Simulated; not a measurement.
## Zn2CuO3: relaxing a made-up structure

This structure for Zn2CuO3 is made up. Its elements were placed in a known structure type with a cell scaled to their sizes. What cell does the guess relax to, and how far off was it?

Main program and level: unnamed code; DFT, PBE, plane-wave PAW, files of the set soft_1, scalar-relativistic, ferromagnetic start, cell and ions relaxed at zero pressure; PAW set soft_1, in the first sound run; inputs show where later runs differ.

### Step 1. Set-up

Symmetry: Immm, No. 71, orthorhombic system. Conventional cell: a = 3.252 Å, b = 3.509 Å, c = 11.645 Å, α = 90.00°, β = 90.00°, γ = 90.00°. Nearest to Zn lie 7 O at 2.32 to 2.40 Å. Nearest to Cu lie 4 O at 1.75 to 1.79 Å. Nearest to O lie 2 Cu at 1.75 Å and 4 Zn at 2.32 Å. Nearest to O lie 1 Cu at 1.79 Å and 5 Zn at 2.39 to 2.40 Å. Farther neighbours and most contacts between anions are not listed.

### Step 2. Relaxing cell and atoms

The guess takes its coordinates from another compound and its volume from a rule, so the cell and any free coordinates are relaxed together.

Contents of input.yaml:

```yaml
crystal:
  lattice:
    - [-1.626, 1.7545, 5.8225]
    - [1.626, -1.7545, 5.8225]
    - [1.626, 1.7545, -5.8225]
  atoms:
    - { symbol: Zn, position: [0.8584, 0.3584, 0.5] }
    - { symbol: Zn, position: [0.1416, 0.6416, 0.5] }
    - { symbol: Cu, position: [0.5, 0.0, 0.5], spin: 0.6 }
    - { symbol: O, position: [0.0, 0.0, 0.0] }
    - { symbol: O, position: [0.6534, 0.1534, 0.5] }
    - { symbol: O, position: [0.3466, 0.8466, 0.5] }
magnetization:
  spin_polarized: true
kpoints:
  mp_grid: { grid: [11, 11, 11] }
scf:
  occupations: { method: fermi_dirac, width: 0.05 }
hamiltonian:
  xc: pbe
  pseudopotentials: { kind: paw, paw: { folder: soft_1 } }
relax:
  f_tol: 0.015
  max_steps: 70
  cell: {}
output:
  forces: true
  stress: true
```

On the command line:

```bash
dft run input.yaml --threads 4 --pin off --max-ram 10240MiB --backend cpu --events-out ev --progress --plain --runs-dir out
```

Numbers of over 12 decimals in the logs are rounded to 6 here.

The log of the run:

```text
basis.fft_grid_basis auto: the FFT boxes are laid along the combinations [[1, 0, 1], [0, 1, 1], [0, 0, 1]] of the cell's own vectors, 3.509, 3.252 and 6.295 Å long. The dense box has 24×24×45 points. Along the cell's own vectors, as sized, it would have 45×45×45, 3.52 times as many. Of the 8 symmetry operations that the crystal satisfies within crystal.symmetry.tolerance (time reversal apart; of a slab, those that ke [...]
Engine: dft, x86_64-unknown-linux-gnu
Pseudopotentials: kind: paw
Pseudopotential: Zn, paw, valence charge 12, recommended cutoff 420 eV (normal), soft_1/Zn.paw
Pseudopotential: Cu, paw, valence charge 19, recommended cutoff 420 eV (normal), soft_1/Cu.paw
Pseudopotential: O, paw, valence charge 6, recommended cutoff 420 eV (normal), soft_1/O.paw
Functional definition: PBE
  parameter kappa = 0.804
  parameter beta = 0.066725
  exchange = pbe_x(kappa = kappa, mu = beta*pi^2/3)
  correlation = pbe_c(beta = beta)
Crystal: 6 atoms, lattice volume = 66.442 Å³
Basis set: ecut = 420 eV, 1303 PW (Γ), FFT grids on a1+a3, a2+a3, a3, exchange–correlation on 48×48×90 points (8 copies of the dense FFT grid, shifted against one another)
Bands: 37, of which v1, the nominal top of the filled ones, is band 31 counted from 1 (30 counted from 0)
Symmetry: 8 space group operations
Space group: Immm (ITA 71), of the structure as read, at distance tolerance 4.1e-5 Å
Magnetic group: BNS 71.533 (UNI 631), of the structure as read, at distance tolerance 4.1e-5 Å
k-points: 216 of 1331
Non-local potential: Zn, projectors of the file, l = 0: 2, l = 1: 2, l = 2: 3, l = 3: 1
Non-local potential: Cu, projectors of the file, l = 0: 3, l = 1: 2, l = 2: 3, l = 3: 1
Non-local potential: O, projectors of the file, l = 0: 2, l = 1: 2, l = 2: 1
PAW form: soft (Blöchl's): semilocal exchange-correlation on the pseudo side does not see the compensation charge
PAW one-centre angular grid: Zn, 590 points (default); XC on 64 Gauss nodes
PAW one-centre angular grid: Cu, 590 points (default); XC on 64 Gauss nodes
PAW one-centre angular grid: O, 110 points (default); XC on 64 Gauss nodes
Initial density: superposition of atomic densities (chi_scale 0.1, normalization cell, long waves kept (reshape's long-wave potential 0.06 eV rms))
Starting moments: Σ|m| = 0.6 μB on 1 of 6 sites
Initial wavefunctions: pseudopotential atomic-orbital guess
Functional: x = pbe(κ = 0.804, μ = 0.219515), c = pbe(β = 0.066725)
SCF iter   1: F=—  HF=-14962.179599 eV  |F-HF|=—  |Δ(HF+E_count)|=         —  Δρ=6.35e-2 (↑6.35e-2 ↓5.19e-2)  dr2=3.04e0  dr2_m=5.34e-1  M=0.129 μB ∫|m|=0.152 μB  β_m=0.30  ethr=3.10e-3  ⟨swp⟩=6.0  Hψ=64321  notcnv=0  defer=1
preconditioner: auto → Kerker (q_TF=auto, 2.690 Å⁻¹)  [metal: Δε(μ)=0.008 eV  Ē_g=12.387 eV  σ=0.050 eV  W_gap=0.04  n_scr=24 (ndim 8)  ℏωp=33.2 eV  f_vac=0.001  D(μ)=0.88/eV (n_scr^D=2)]
spin=Collinear: Kerker preconditioning applied to the charge; magnetization (m = ρ↑ − ρ↓) channel mixes plain (no charge-response kernel on spin).
SCF iter   2: F=—  HF=-14961.655847 eV  |F-HF|=—  |Δ(HF+E_count)|=   5.24e-1  Δρ=3.88e-2 (↑3.88e-2 ↓3.24e-2)  dr2=9.31e-1  dr2_m=3.18e-1  M=0.096 μB ∫|m|=0.120 μB  β_m=0.30  ethr=3.10e-3  ⟨swp⟩=2.0  Hψ=31653  notcnv=0  defer=467
SCF iter   3: F=—  HF=-14961.557759 eV  |F-HF|=—  |Δ(HF+E_count)|=   9.81e-2  Δρ=2.45e-2 (↑2.45e-2 ↓1.39e-2)  dr2=1.60e-1  dr2_m=1.78e-1  M=0.082 μB ∫|m|=0.104 μB  β_m=0.30  ethr=1.53e-3  ⟨swp⟩=2.0  Hψ=29479  notcnv=0  defer=478
SCF iter   4: F=—  HF=-14961.550961 eV  |F-HF|=—  |Δ(HF+E_count)|=   6.80e-3  Δρ=1.65e-2 (↑1.65e-2 ↓1.18e-2)  dr2=5.08e-2  dr2_m=1.06e-1  M=0.066 μB ∫|m|=0.085 μB  β_m=0.30  ethr=2.63e-4  ⟨swp⟩=2.7  Hψ=26639  notcnv=0  defer=495
SCF iter   5: F=—  HF=-14961.562422 eV  |F-HF|=—  |Δ(HF+E_count)|=   1.15e-2  Δρ=1.08e-2 (↑1.03e-2 ↓1.08e-2)  dr2=7.85e-3  dr2_m=6.36e-2  M=0.052 μB ∫|m|=0.069 μB  β_m=0.30  ethr=8.32e-5  ⟨swp⟩=2.0  Hψ=28443  notcnv=0  defer=497
SCF iter   6: F=—  HF=-14961.572130 eV  |F-HF|=—  |Δ(HF+E_count)|=   9.71e-3  Δρ=9.36e-3 (↑6.79e-3 ↓9.36e-3)  dr2=7.40e-3  dr2_m=3.82e-2  M=0.043 μB ∫|m|=0.057 μB  β_m=0.30  ethr=1.29e-5  ⟨swp⟩=2.0  Hψ=27758  notcnv=0  defer=496
SCF iter   7: F=—  HF=-14961.573398 eV  |F-HF|=—  |Δ(HF+E_count)|=   1.27e-3  Δρ=7.66e-3 (↑4.73e-3 ↓7.66e-3)  dr2=6.17e-3  dr2_m=2.29e-2  M=0.036 μB ∫|m|=0.048 μB  β_m=0.30  ethr=1.21e-5  ⟨swp⟩=2.0  Hψ=26354  notcnv=0  defer=497
Mixer restart at iter 7: flushing history
spin-set hold released at iteration 7 (site moments contracting): the magnetisation degrees of freedom join the quasi-Newton model from the next iteration; the mixer history was flushed
SCF iter   8: F=—  HF=-14961.574402 eV  |F-HF|=—  |Δ(HF+E_count)|=   1.00e-3  Δρ=5.37e-3 (↑4.18e-3 ↓5.37e-3)  dr2=2.00e-3  dr2_m=1.36e-2  M=0.030 μB ∫|m|=0.041 μB  β_m=0.65  ethr=1.01e-5  ⟨swp⟩=1.0  Hψ=15767  notcnv=0  defer=498
SCF iter   9: F=—  HF=-14961.578168 eV  |F-HF|=—  |Δ(HF+E_count)|=   3.77e-3  Δρ=2.54e-3 (↑1.02e-3 ↓2.54e-3)  dr2=5.53e-3  dr2_m=4.33e-4  M=0.010 μB ∫|m|=0.014 μB  β_m=0.53  ethr=3.27e-6  ⟨swp⟩=2.0  Hψ=30395  notcnv=0  defer=503
SCF iter  10: F=—  HF=-14961.576740 eV  |F-HF|=—  |Δ(HF+E_count)|=   1.43e-3  Δρ=1.11e-3 (↑1.11e-3 ↓3.94e-4)  dr2=6.93e-4  dr2_m=1.17e-4  M=0.007 μB ∫|m|=0.010 μB  β_m=0.77  ethr=3.27e-6  ⟨swp⟩=2.0  Hψ=29156  notcnv=0  defer=503
SCF iter  11: F=—  HF=-14961.576750 eV  |F-HF|=—  |Δ(HF+E_count)|=   1.02e-5  Δρ=2.25e-4 (↑1.87e-4 ↓2.25e-4)  dr2=6.82e-5  dr2_m=3.78e-6  M=0.001 μB ∫|m|=0.002 μB  β_m=0.72  ethr=1.14e-6  ⟨swp⟩=2.3  Hψ=22045  notcnv=0  defer=504
SCF iter  12: F=—  HF=-14961.576778 eV  |F-HF|=—  |Δ(HF+E_count)|=   2.75e-5  Δρ=8.90e-5 (↑7.46e-5 ↓8.90e-5)  dr2=1.70e-5  dr2_m=7.67e-7  M=0.001 μB ∫|m|=0.001 μB  β_m=0.71  ethr=1.12e-7  ⟨swp⟩=2.0  Hψ=26594  notcnv=0  defer=503
SCF iter  13: F=—  HF=-14961.576780 eV  |F-HF|=—  |Δ(HF+E_count)|=   2.26e-6  Δρ=7.56e-5 (↑5.17e-5 ↓7.56e-5)  dr2=1.03e-5  dr2_m=4.73e-7  M=0.001 μB ∫|m|=0.001 μB  β_m=0.85  ethr=2.79e-8  ⟨swp⟩=2.0  Hψ=24316  notcnv=0  defer=503
SCF iter  14: F=—  HF=-14961.576781 eV  |F-HF|=—  |Δ(HF+E_count)|=   1.12e-6  Δρ=3.17e-5 (↑2.43e-5 ↓3.17e-5)  dr2=3.30e-6  dr2_m=4.21e-8  M=0.000 μB ∫|m|=0.000 μB  β_m=0.72  ethr=1.68e-8  ⟨swp⟩=2.1  Hψ=23621  notcnv=0  defer=503
SCF iter  15: F=—  HF=-14961.576780 eV  |F-HF|=—  |Δ(HF+E_count)|=   9.88e-7  Δρ=1.22e-5 (↑8.81e-6 ↓1.22e-5)  dr2=7.69e-7  dr2_m=1.41e-8  M=-0.000 μB ∫|m|=0.000 μB  β_m=0.86  ethr=5.42e-9  ⟨swp⟩=2.0  Hψ=24250  notcnv=0  defer=503
[...]
relax step   6: F+E_penalty+E_count = -14962.93806228 eV  Δ(F+E_penalty+E_count) = -8.536e-4 eV  max|allowed force component| = 2.453e-2 eV/Å  Δτ_max = 0.0049 Å  P = +0.033 GPa  Ω = 62.899 Å³  energy of the carried Pulay correction = +9.869e-3 eV  (6 SCF iters, dr2 threshold 6.00e-7 eV, accepted)
[...]
relax step   7: F+E_penalty+E_count = -14962.93819646 eV  Δ(F+E_penalty+E_count) = -1.342e-4 eV  max|allowed force component| = 1.623e-3 eV/Å  Δτ_max = 0.0009 Å  P = +0.003 GPa  Ω = 62.945 Å³  energy of the carried Pulay correction = +9.737e-3 eV  (8 SCF iters, dr2 threshold 1.93e-7 eV, accepted)
[...]
relax step   8: F+E_penalty+E_count = -14962.93975538 eV  Δ(F+E_penalty+E_count) = -1.559e-3 eV  max|allowed force component| = 2.148e-3 eV/Å  Δτ_max = 0.0000 Å  P = +0.084 GPa  Ω = 62.945 Å³  stress off target by 5.81e-1 GPa  SCF on the basis re-selected at this cell (its energy is not comparable with the rows above)  (11 SCF iters)
[...]
relax step   9: F+E_penalty+E_count = -14962.94030354 eV  Δ(F+E_penalty+E_count) = -5.482e-4 eV  max|allowed force component| = 2.628e-3 eV/Å  Δτ_max = 0.0023 Å  P = +0.013 GPa  Ω = 62.951 Å³  energy of the carried Pulay correction = -8.040e-6 eV  (7 SCF iters, dr2 threshold 6.00e-7 eV, accepted)
iter 1 solved again at ethr=5.59e-7 eV; its pass at ethr=3.10e-3 eV (dr2=3.41e-4 eV) is discarded
SCF iter   1: F=—  HF=-14962.940102 eV  |F-HF|=—  |Δ(HF+E_count)|=         —  Δρ=1.18e-4 (↑1.18e-4 ↓1.18e-4)  dr2=1.03e-6  dr2_m=5.90e-11  M=0.000 μB ∫|m|=0.000 μB  β_m=0.30  ethr=5.59e-7  ⟨swp⟩=3.0  Hψ=106680  notcnv=0
preconditioner: auto → Kerker (q_TF=auto, 2.714 Å⁻¹)  [metal: Δε(μ)=0.018 eV  Ē_g=11.887 eV  σ=0.050 eV  W_gap=0.09  n_scr=24 (ndim 8)  ℏωp=34.1 eV  f_vac=0.000  D(μ)=0.67/eV (n_scr^D=2)]
spin=Collinear: Kerker preconditioning applied to the charge; magnetization (m = ρ↑ − ρ↓) channel mixes plain (no charge-response kernel on spin).
SCF iter   2: F=—  HF=-14962.940214 eV  |F-HF|=—  |Δ(HF+E_count)|=   1.12e-4  Δρ=8.30e-5 (↑8.30e-5 ↓8.30e-5)  dr2=4.68e-7  dr2_m=3.33e-11  M=0.000 μB ∫|m|=0.000 μB  β_m=0.59  ethr=1.69e-9  ⟨swp⟩=2.0  Hψ=23688  notcnv=0
SCF iter   3: F=—  HF=-14962.940321 eV  |F-HF|=—  |Δ(HF+E_count)|=   1.07e-4  Δρ=1.40e-5 (↑1.40e-5 ↓1.40e-5)  dr2=7.52e-8  dr2_m=2.36e-12  M=0.000 μB ∫|m|=0.000 μB  β_m=0.54  ethr=7.68e-10  ⟨swp⟩=2.2  Hψ=26970  notcnv=0
SCF iter   4: F=—  HF=-14962.940323 eV  |F-HF|=—  |Δ(HF+E_count)|=   2.60e-6  Δρ=2.34e-6 (↑2.34e-6 ↓2.34e-6)  dr2=1.85e-8  dr2_m=2.96e-13  M=0.000 μB ∫|m|=0.000 μB  β_m=0.66  ethr=1.23e-10  ⟨swp⟩=2.2  Hψ=21964  notcnv=0
SCF iter   5: F=—  HF=-14962.940323 eV  |F-HF|=—  |Δ(HF+E_count)|=   1.46e-9  Δρ=1.82e-6 (↑1.81e-6 ↓1.82e-6)  dr2=8.76e-9  dr2_m=1.01e-13  M=0.000 μB ∫|m|=0.000 μB  β_m=0.66  ethr=3.04e-11  ⟨swp⟩=2.1  Hψ=21055  notcnv=0
SCF iter   6: F=—  HF=-14962.940323 eV  |F-HF|=—  |Δ(HF+E_count)|=   2.87e-9  Δρ=1.02e-6 (↑1.02e-6 ↓1.02e-6)  dr2=2.31e-9  dr2_m=4.55e-15  M=0.000 μB ∫|m|=0.000 μB  β_m=0.83  ethr=1.44e-11  ⟨swp⟩=2.4  Hψ=24369  notcnv=0
SCF iter   7: F=—  HF=-14962.940323 eV  |F-HF|=—  |Δ(HF+E_count)|=   1.26e-7  Δρ=3.04e-7 (↑3.02e-7 ↓3.04e-7)  dr2=2.19e-10  dr2_m=6.29e-15  M=-0.000 μB ∫|m|=0.000 μB  β_m=0.91  ethr=3.79e-12  ⟨swp⟩=2.0  Hψ=27362  notcnv=0
SCF iter   8: F=—  HF=-14962.940323 eV  |F-HF|=—  |Δ(HF+E_count)|=  2.18e-11  Δρ=2.57e-7 (↑2.57e-7 ↓2.57e-7)  dr2=1.25e-10  dr2_m=1.49e-15  M=-0.000 μB ∫|m|=0.000 μB  β_m=0.80  ethr=1.00e-12  ⟨swp⟩=4.0  Hψ=54087  notcnv=0
SCF iter   9: F=-14962.940323 eV  HF=-14962.940323 eV  |F-HF|=2.18e-11  |Δ(HF+E_count)|=  3.46e-11  Δρ=1.09e-7 (↑1.09e-7 ↓1.09e-7)  dr2=2.83e-11  dr2_m=2.21e-16  M=-0.000 μB ∫|m|=0.000 μB  ethr=1.00e-12  ⟨swp⟩=3.0  Hψ=53885  notcnv=0
the starting moments were not kept: the SCF closed with an absolute magnetisation of 1.1e-8 μB, where they sum to 0.6 μB in size (1 site). That is at most 0.1 of that sum. Measured as dr2_m measures the in/out step, that magnetisation stands 7.3e-17 eV from none, at or under the dr2_threshold of 6.0e-11 eV: it is no larger than a step whose dr2_m would equal this threshold.
SCF 10 converged in 9 iterations: F = -14962.940323 eV  dr2 = 2.83e-11
relax step  10: F+E_penalty+E_count = -14962.94032333 eV  Δ(F+E_penalty+E_count) = -1.979e-5 eV  max|allowed force component| = 2.429e-3 eV/Å  Δτ_max = 0.0000 Å  P = +0.013 GPa  Ω = 62.951 Å³  stress off target by 4.52e-2 GPa  SCF on the basis re-selected at this cell (its energy is not comparable with the rows above)  (9 SCF iters)
basis re-selected at this cell: Δ(F+E_penalty+E_count) = -1.979e-5 eV, ΔP = +0.000 GPa vs the last step (what re-selecting the basis moved, of the pressure what is left beyond the Pulay correction that the steps carried, after the strain that the cell walked since its last selection, with what the two solves' SCF thresholds leave and, on support functions, any second-order correction that the steps lacked; it is no m [...]
SCF converged after 9 iterations
Magnetization: -0.0000 μB (30.5000 up, 30.5000 down)
Absolute magnetization: 0.0000 μB (∫|ρ↑−ρ↓|, with the PAW one-centre terms)
Spin contamination: 0.0000 ħ² per cell (⟨S²⟩ above its minimum at these occupations)
Per-site moments (μB) at R_I (Å): [(1.1311672381697308e-11, 0.816219), (1.1311833177963812e-11, 0.816219), (-3.660388604832039e-9, 0.775678), (1.623927868890489e-9, 0.775678), (-1.3654306547317011e-9, 0.791400), (-1.365430556210006e-9, 0.791400)]
Free energy (F): -14962.940323 eV
Harris-Foulkes:  -14962.940323 eV  (|F-HF|=2.18e-11)
Internal energy: -14962.934606 eV  (E = F + TS)
E sigma→0 (E₀):  -14962.937465 eV
Entropy (-TS):   -0.005718 eV (-0.953 meV/atom)
Fermi energy:    10.640253 eV
--- Per-component energies (eV) ---
  E_band       = -335.611099
  E_kinetic    = 1051.244499
  E_local      = -9756.457906  (includes V_loc(G=0)·N_el)
  E_nonlocal   = 2697.873326
  E_hartree    = 3921.335214
  E_xc         = -436.762398
  E_vxc        = -460.263872  (∫ρ·V_xc dr)
  E_paw        = -6099.218244  (= ΣΔE_a)
  E_vpaw       = -1710.680145  (= ΣTr[D̂ρ^β])
  E_aug_tail   = 0.002531  (compensation charges beyond the density's cutoff)
  E_ewald      = -6340.951628
  E_smearing   = -0.005718  (= −TS)
  E_closure    = -0.000000  (closes the sum)
  Σ components = -14962.940323   (vs F -14962.940323, Δ=0.00e0)
--- Forces (eV/Å), atoms counted from 1 ---
  atom   1  Zn     0.00000000     0.00000000    -0.00242884
  atom   2  Zn     0.00000000     0.00000000     0.00242884
  atom   3  Cu     0.00000000     0.00000000     0.00000000
  atom   4  O      0.00000000     0.00000000     0.00000000
  atom   5  O      0.00000000     0.00000000    -0.00191902
  atom   6  O      0.00000000     0.00000000     0.00191902
  max |Σ_I F_I| component: 4.34e-19 eV/Å
--- Stress (GPa, compression-positive) ---
        0.023091       0.000000       0.000000
        0.000000       0.045192       0.000000
        0.000000       0.000000      -0.028417
  P = ⅓ Tr σ = 0.0133 GPa (0.133 kbar)
--- Relaxed structure (8 steps of the walk, 8 accepted, 2 SCFs on fresh bases) ---
  F+E_penalty+E_count = -14962.94032333 eV   max|allowed force component| = 2.429e-3 eV/Å   (the final SCF, on the basis selected at the relaxed cell)
  cell:  # Å, volume = 62.9509 Å³
    - [-1.479006, 1.880433, 5.658670]
    - [1.479006, -1.880433, 5.658670]
    - [1.479006, 1.880433, -5.658670]
  atoms:
    - { symbol: Zn, position: [0.844362, 0.344362, 0.500000] }
    - { symbol: Zn, position: [0.155638, 0.655638, 0.500000] }
    - { symbol: Cu, position: [0.5, -1.9707124074089022e-19, 0.5] }
    - { symbol: O, position: [-1.9707124074088884e-19, -1.9707124074088976e-19, 0] }
    - { symbol: O, position: [0.669523, 0.169523, 0.5] }
    - { symbol: O, position: [0.330477, 0.830477, 0.500000] }
```

It took 82 s on 4 threads of INTEL XEON PLATINUM 8581C at 2.30GHz (Emerald Rapids), shared host; peak memory 0.99 GiB.

Relaxation path:

```
step  energy less that of the first step (eV)  largest force component (eV/Å)  pressure (GPa)  volume (Å³)
   1                                   0.0000                          3.0552            7.34        66.44
   2                                  -0.8112                          2.1584            3.51        64.57
   3                                  -1.2527                          0.9927            8.22        60.56
   4                                  -1.3292                          0.4538           -0.86        63.38
   5                                  -1.3604                          0.0583            0.08        62.87
   6                                  -1.3613                          0.0245            0.03        62.90
   7                                  -1.3614                          0.0016            0.00        62.95
  8*                                  -1.3630                          0.0021            0.08        62.95
   9                                  -1.3635                          0.0026            0.01        62.95
 10*                                  -1.3635                          0.0024            0.01        62.95
```

Relaxation steps marked * repeat the geometry before them on a plane-wave basis chosen anew for their cell, so energy and pressure can jump there.

The run keeps the 8 symmetry operations that it works with, so distortions that break them were not tested.

```
conventional cell, symmetrised  before   after  change
                         a (Å)   3.252   2.958  -9.0 %
                         b (Å)   3.509   3.761  +7.2 %
                         c (Å)  11.645  11.317  -2.8 %
              volume (Å³/atom)   11.07   10.49  -5.3 %
```

The atoms that moved most (Å, as changes of fractional coordinates times the final cell):

```
atom     dx     dy      dz  length
  O6  0.000  0.000  -0.182   0.182
  O5  0.000  0.000   0.182   0.182
 Zn1  0.000  0.000  -0.159   0.159
 Zn2  0.000  0.000   0.159   0.159
```

This step gave:

* free energy: -14962.9403 eV
* energy at zero smearing: -14962.9375 eV
* smearing term TS: 0.005718 eV
* Fermi energy: 10.64 eV
* electrons: 61
* symmetry operations: 8
* pressure: 0.01329 GPa

Shortest distances by pair of elements, guess and relaxed (not always the same contact):

```
 pair  guess (Å)  relaxed (Å)
 Cu–O      1.754        1.880
 O–Zn      2.316        1.979
  O–O      2.504        2.686
Zn–Zn      3.252        2.958
Cu–Cu      3.252        2.958
```

The relaxation ends with a largest force component of 0.0024 eV/Å and a pressure of 0.01 GPa. The starting moments have collapsed: the run ends non-magnetic.

(Part 1 of 2 ends here.)

[Logs are printed without paths, hosts, clocks, repeated set-up lines and the standing remarks that a program may print on its own settings, such as how far it seeks lower states.]

[Hosts, paths, dates, database ids (printed as entryN), source tags and the programs' standing remarks are cut or masked in the printed files.]
